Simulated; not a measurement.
# Re(0001) + 2 layers Ru(0001) / 5.0 Å vacuum / Re(0001): current against voltage, part 2 of 2

How does Re(0001) + 2 layers Ru(0001) / 5.0 Å vacuum / Re(0001) conduct as the bias rises, and where does the voltage fall?

unnamed code; plane-wave DFT, PBE, PAW files; density and current solved under bias between two reservoirs (Landauer), atoms on ideal sites; PAW set soft_1 (the session's first sound run).

So far. Step 2 (Under bias): The biased cycles converged, and the potential of a lead differs from one period to the next by at most 115 meV, more than the few hundredths of an eV wanted.

### 4. The same junction, with changed settings: output.current_voltage.fermi_cutoff = 8

A repeat with a changed input, to see how far the result depends on it.

This step: plane-wave DFT, PBE, PAW files; density and current solved under bias between two reservoirs (Landauer), atoms on ideal sites; changed: output.current_voltage.fermi_cutoff = 8; PAW set soft_1.

input.yaml reads:

```yaml
crystal:
  lattice:
    - [2.7608, 0.0, 0.0]
    - [-1.3804, 2.3909229348, 0.0]
    - [0.0, 0.0, 67.7812950516]
  atoms:
    - { symbol: Re, position: [0.3333333333, 0.6666666667, 0.1032733292] }
    - { symbol: Re, position: [0.6666666667, 0.3333333333, 0.1361599833] }
    - { symbol: Re, position: [0.3333333333, 0.6666666667, 0.1690466373] }
    - { symbol: Re, position: [0.6666666667, 0.3333333333, 0.2019332913] }
    - { symbol: Re, position: [0.3333333333, 0.6666666667, 0.2348199454] }
    - { symbol: Re, position: [0.6666666667, 0.3333333333, 0.2677065994] }
    - { symbol: Re, position: [0.3333333333, 0.6666666667, 0.3005932534] }
    - { symbol: Re, position: [0.6666666667, 0.3333333333, 0.3334799074] }
    - { symbol: Re, position: [0.3333333333, 0.6666666667, 0.3663665615] }
    - { symbol: Re, position: [0.6666666667, 0.3333333333, 0.3992532155] }
    - { symbol: Re, position: [0.3333333333, 0.6666666667, 0.4321398695] }
    - { symbol: Ru, position: [0.6666666667, 0.3333333333, 0.4637532866] }
    - { symbol: Ru, position: [0.3333333333, 0.6666666667, 0.4940934667] }
    - { symbol: Re, position: [0.3333333333, 0.6666666667, 0.5678601305] }
    - { symbol: Re, position: [0.6666666667, 0.3333333333, 0.6007467845] }
    - { symbol: Re, position: [0.3333333333, 0.6666666667, 0.6336334385] }
    - { symbol: Re, position: [0.6666666667, 0.3333333333, 0.6665200926] }
    - { symbol: Re, position: [0.3333333333, 0.6666666667, 0.6994067466] }
    - { symbol: Re, position: [0.6666666667, 0.3333333333, 0.7322934006] }
    - { symbol: Re, position: [0.3333333333, 0.6666666667, 0.7651800546] }
    - { symbol: Re, position: [0.6666666667, 0.3333333333, 0.7980667087] }
    - { symbol: Re, position: [0.3333333333, 0.6666666667, 0.8309533627] }
    - { symbol: Re, position: [0.6666666667, 0.3333333333, 0.8638400167] }
    - { symbol: Re, position: [0.3333333333, 0.6666666667, 0.8967266708] }
kpoints:
  mp_grid: { grid: [8, 8, 1] }
hamiltonian:
  xc: pbe
  pseudopotentials: { kind: paw, paw: { folder: soft_1 } }
scf:
  occupations: { method: fermi_dirac, width: 0.1 }
  max_iter: 80
output:
  current_voltage:
    leads: [[4, 6], [17, 19]]
    bias: [0.5, -0.5, 1.0, -1.0]
    kmesh: [18, 18]
    de: 0.036
    electrode_ends: [12, 13]
    fermi_cutoff: 8
  write_potential: true
  write_density: true
  volumetric_format: npy
```

Run with:

```
$ dft run input.yaml --threads 4 --pin off --max-ram 15360MiB --backend cpu --events-out ev --progress --plain --runs-dir out
```

Numbers of over 12 decimals in the logs are rounded to 6 here.

Log:

```text
[...]
Crystal: 24 atoms, lattice volume = 447.415 Å³
Basis set: ecut = 420 eV, 8717 PW (Γ)
Bands: 218, of which v1, the nominal top of the filled ones, is band 181 counted from 1 (180 counted from 0)
Symmetry: 6 space group operations
[...]
k-points: 10 of 64 (time reversal used)
[...]
SCF iter   1: F=—  HF=-250888.383389 eV  |F-HF|=—  |Δ(HF+E_count)|=         —  Δρ=8.28e-2  dr2=8.42e2  ethr=3.10e-3  ⟨swp⟩=7.5  Hψ=8945  notcnv=0  defer=9
[...]
SCF iter  13: F=-250877.686372 eV  HF=-250877.686372 eV  |F-HF|=6.11e-9  |Δ(HF+E_count)|=   8.12e-9  Δρ=7.74e-7  dr2=9.92e-9  ethr=2.76e-11  ⟨swp⟩=10.1  Hψ=5600  notcnv=0
SCF 1 converged in 13 iterations: F = -250877.686372 eV  dr2 = 9.92e-9
[...]
bias +0 V, iteration  1: dr2 2.54e-1 eV, mean Fermi level 17.8143 eV
bias +0 V, iteration  2: dr2 2.20e-3 eV, mean Fermi level 17.8139 eV
bias +0 V, iteration  3: dr2 1.03e-3 eV, mean Fermi level 17.8148 eV
bias +0 V, iteration  4: dr2 3.63e-5 eV, mean Fermi level 17.8152 eV
bias +0 V, iteration  5: dr2 4.68e-6 eV, mean Fermi level 17.8156 eV
bias +0 V, iteration  6: dr2 2.95e-7 eV, mean Fermi level 17.8157 eV
bias +0 V, iteration  7: dr2 7.91e-8 eV, mean Fermi level 17.8158 eV
bias +0.5 V, iteration  1: dr2 6.59e2 eV, mean Fermi level 17.8097 eV
bias +0.5 V, iteration  2: dr2 1.05e2 eV, mean Fermi level 17.7998 eV
bias +0.5 V, iteration  3: dr2 1.28e0 eV, mean Fermi level 17.8005 eV
bias +0.5 V, iteration  4: dr2 3.37e-2 eV, mean Fermi level 17.8008 eV
bias +0.5 V, iteration  5: dr2 1.57e-3 eV, mean Fermi level 17.8012 eV
bias +0.5 V, iteration  6: dr2 1.80e-4 eV, mean Fermi level 17.8012 eV
bias +0.5 V, iteration  7: dr2 1.30e-5 eV, mean Fermi level 17.8011 eV
bias +0.5 V, iteration  8: dr2 3.90e-6 eV, mean Fermi level 17.8012 eV
bias +0.5 V, iteration  9: dr2 4.13e-7 eV, mean Fermi level 17.8012 eV
bias +0.5 V, iteration 10: dr2 6.91e-8 eV, mean Fermi level 17.8013 eV
bias -0.5 V, iteration  1: dr2 1.18e0 eV, mean Fermi level 17.8328 eV
bias -0.5 V, iteration  2: dr2 1.32e-1 eV, mean Fermi level 17.8330 eV
bias -0.5 V, iteration  3: dr2 3.56e-3 eV, mean Fermi level 17.8333 eV
bias -0.5 V, iteration  4: dr2 1.34e-4 eV, mean Fermi level 17.8332 eV
bias -0.5 V, iteration  5: dr2 9.53e-6 eV, mean Fermi level 17.8331 eV
bias -0.5 V, iteration  6: dr2 1.22e-6 eV, mean Fermi level 17.8331 eV
bias -0.5 V, iteration  7: dr2 5.08e-7 eV, mean Fermi level 17.8331 eV
bias -0.5 V, iteration  8: dr2 4.85e-8 eV, mean Fermi level 17.8331 eV
bias +1 V, iteration  1: dr2 4.05e0 eV, mean Fermi level 17.7935 eV
bias +1 V, iteration  2: dr2 5.23e-1 eV, mean Fermi level 17.7961 eV
bias +1 V, iteration  3: dr2 8.32e-2 eV, mean Fermi level 17.7978 eV
bias +1 V, iteration  4: dr2 4.27e-3 eV, mean Fermi level 17.7985 eV
bias +1 V, iteration  5: dr2 1.16e-4 eV, mean Fermi level 17.7984 eV
bias +1 V, iteration  6: dr2 2.35e-5 eV, mean Fermi level 17.7984 eV
bias +1 V, iteration  7: dr2 4.68e-6 eV, mean Fermi level 17.7984 eV
bias +1 V, iteration  8: dr2 9.49e-7 eV, mean Fermi level 17.7984 eV
bias +1 V, iteration  9: dr2 1.19e-7 eV, mean Fermi level 17.7984 eV
bias +1 V, iteration 10: dr2 1.72e-8 eV, mean Fermi level 17.7984 eV
bias -1 V, iteration  1: dr2 5.25e0 eV, mean Fermi level 17.8465 eV
bias -1 V, iteration  2: dr2 2.60e-1 eV, mean Fermi level 17.8490 eV
bias -1 V, iteration  3: dr2 5.00e-2 eV, mean Fermi level 17.8500 eV
bias -1 V, iteration  4: dr2 2.83e-3 eV, mean Fermi level 17.8502 eV
bias -1 V, iteration  5: dr2 2.84e-4 eV, mean Fermi level 17.8498 eV
bias -1 V, iteration  6: dr2 1.16e-5 eV, mean Fermi level 17.8500 eV
bias -1 V, iteration  7: dr2 1.77e-5 eV, mean Fermi level 17.8500 eV
bias -1 V, iteration  8: dr2 1.24e-6 eV, mean Fermi level 17.8501 eV
bias -1 V, iteration  9: dr2 4.79e-8 eV, mean Fermi level 17.8501 eV
transmission: 182 of 1813 steps passed
transmission: 363 of 1813 steps passed
[...]
transmission: 1813 of 1813 steps passed
[...]
SCF converged after 13 iterations
Free energy (F): -250877.686372 eV
[...]
Internal energy: -250876.928392 eV  (E = F + TS)
E sigma→0 (E₀):  -250877.307382 eV
Entropy (-TS):   -0.757981 eV (-31.583 meV/atom)
Fermi energy:    17.808540 eV
[...]
--- Band table (eV; the first three rows and the last of 10) ---
  k-point 0: bands = [... 177 lower, 16.7358, 16.8696, 16.8799, 16.8799, 16.8800, 16.8800, 17.0160, 17.0160, ... 33 higher]
  k-point 1: bands = [... 177 lower, 16.8631, 16.8725, 16.9354, 16.9979, 17.0256, 17.0296, 17.0763, 17.1377, ... 33 higher]
  k-point 2: bands = [... 177 lower, 17.2070, 17.4141, 17.4444, 17.6426, 17.6921, 17.7315, 17.8118, 17.9884, ... 33 higher]
  k-point 9: bands = [... 177 lower, 17.7283, 17.7580, 17.8772, 17.9615, 18.1371, 18.3408, 18.4844, 18.5821, ... 33 higher]
--- Current–voltage curve ---
[...]
electrodes : end at 33.49 and 38.49 Å
  density    : 320 bands, filled at a thermal energy of 1.000e-1 eV; current at 300 K
[...]
-0.5    -1.7287e-6          -6.9614e-7           -1.7189e-6       2.9184e-8     -0.478          -6.51e-3          107.4   8
[...]
-1    -4.5948e-6          -2.8449e-6           -4.6040e-6       5.3478e-8     -0.957          -1.21e-2          115.4   9
  At 0 V the conductance is 4.9997e-6 S, 7.5743e13 S/m².
```

It took 23 min on 4 threads of Arm Neoverse V2, shared host; peak memory 3.5 GiB; 57 min of CPU time.

This step gave:

```
conductance at 0 V per cell : 0.06453 G₀
current at 1 V              : 5.16e-6 A
current at -1 V             : -4.59e-6 A
```

Cell area 6.601 Å². The current through one cell, I by bias:

```
bias (V)  current through one cell, I (μA)
  -1.000                             -4.59
  -0.500                             -1.73
   0.000                                 0
   0.500                              3.03
   1.000                              5.16
```

Curves for up to five of the biases; the window between the two Fermi levels is ±V/2. The transmission per spin, zone mean by energy, zero at the mean Fermi level; read off at these points:

```
energy (eV)     0 V   0.5 V  -0.5 V     1 V    -1 V
     -0.720       -       -       -  0.0610  0.0468
     -0.648       -       -       -  0.0476  0.0666
     -0.576       -       -       -  0.0379  0.0906
     -0.504       -       -       -  0.0221  0.0497
     -0.432       -  0.0546  0.0521  0.0185  0.0431
     -0.360       -  0.0628  0.0908  0.0408  0.0569
     -0.288       -  0.0660  0.0721  0.0706  0.0597
     -0.216  0.0697  0.0637  0.0508   0.141  0.0615
     -0.144  0.0872  0.0690  0.0790  0.0982  0.0692
     -0.072  0.0682  0.0944  0.0583  0.0874  0.0634
      0.000  0.0536  0.0641  0.0361  0.0581  0.0618
      0.072  0.0917  0.0906  0.0392  0.0428  0.0603
      0.108   0.104  0.0970  0.0354  0.0531  0.0601
      0.144  0.0946  0.0968  0.0253  0.0680  0.0586
      0.216  0.0703  0.0707  0.0197  0.0366  0.0738
      0.288       -  0.0821  0.0350  0.0733  0.0557
      0.360       -  0.0776  0.0466  0.0686  0.0698
      0.432       -  0.0512  0.0590  0.0683  0.0278
      0.504       -       -       -  0.0465  0.0313
      0.576       -       -       -  0.0428  0.0390
      0.648       -       -       -  0.0601  0.0578
      0.720       -       -       -  0.0683  0.0444
```

Open channels of the leads at 0 V, zone mean against energy, zero at the Fermi level:

```
energy (eV)  channels left  channels right
     -0.216           1.46            1.49
     -0.180           1.41            1.41
     -0.144           1.41            1.41
     -0.108           1.30            1.28
     -0.072           1.34            1.32
     -0.036           1.30            1.28
      0.000           1.28            1.33
      0.036           1.33            1.33
      0.072           1.39            1.35
      0.108           1.30            1.30
      0.144           1.30            1.30
      0.180           1.30            1.33
      0.216           1.34            1.38
```

The Hartree potential energy less that at 0 V, planar mean by z:

```
z (Å)  0.5 V (eV)  -0.5 V (eV)  1 V (eV)  -1 V (eV)
    0     -0.0153       0.0158   -0.0215     0.0293
    5       0.218       -0.215     0.448     -0.435
   10       0.235       -0.233     0.482     -0.465
   15       0.232       -0.230     0.476     -0.461
   20       0.224       -0.227     0.464     -0.456
   25       0.215       -0.224     0.443     -0.448
   30       0.180       -0.214     0.365     -0.423
   35      0.0917       -0.178    0.0765     -0.310
   40      -0.205        0.243    -0.453      0.481
   45      -0.237        0.251    -0.476      0.496
   50      -0.255        0.260    -0.502      0.519
   55      -0.263        0.266    -0.515      0.532
   60      -0.264        0.267    -0.516      0.533
   65      -0.150        0.151    -0.291      0.301
```

With the changed settings the conductance at 0 V moves by 0.12 % from the earlier run's 7.6e13 S/m².

### 5. Outcome

| Item | Value |
| --- | --- |
| conductance at 0 V | 7.6e13 S/m² |
| current density at -1 V | -6.97e13 A/m² |
| current density at -0.5 V | -2.62e13 A/m² |
| current density at 0.5 V | 4.60e13 A/m² |
| current density at 1 V | 7.83e13 A/m² |
| voltage drop at 1 V | 0.941 V |

What this shows: The junction passes 7.8e13 A/m² at 1 V and has a conductance of 7.6e13 S/m² at 0 V. With 0.064 G0 per surface cell the junction lies between tunnelling and contact. 94.1 % of the bias falls between the cuts in the two leads at 1 V, the rest at the reservoirs. The leads' potential fails to repeat by up to 115 meV, more than the few hundredths of an eV wanted. On every other k-point the current differs by up to 60 % (at -0.5 V), so these currents give the order of magnitude alone. Spin-orbit coupling is left out, which matters for Re. Ru(0001) is stretched by 2.0 % in plane to fit Re(0001), at its own atomic volume.

[Logs are printed without paths, hosts, clocks, repeated set-up lines and the standing remarks that a program may print on its own settings, such as how far it seeks lower states.]

[Hosts, paths, dates, database ids (printed as entryN), source tags and the programs' standing remarks are cut or masked in the printed files.]
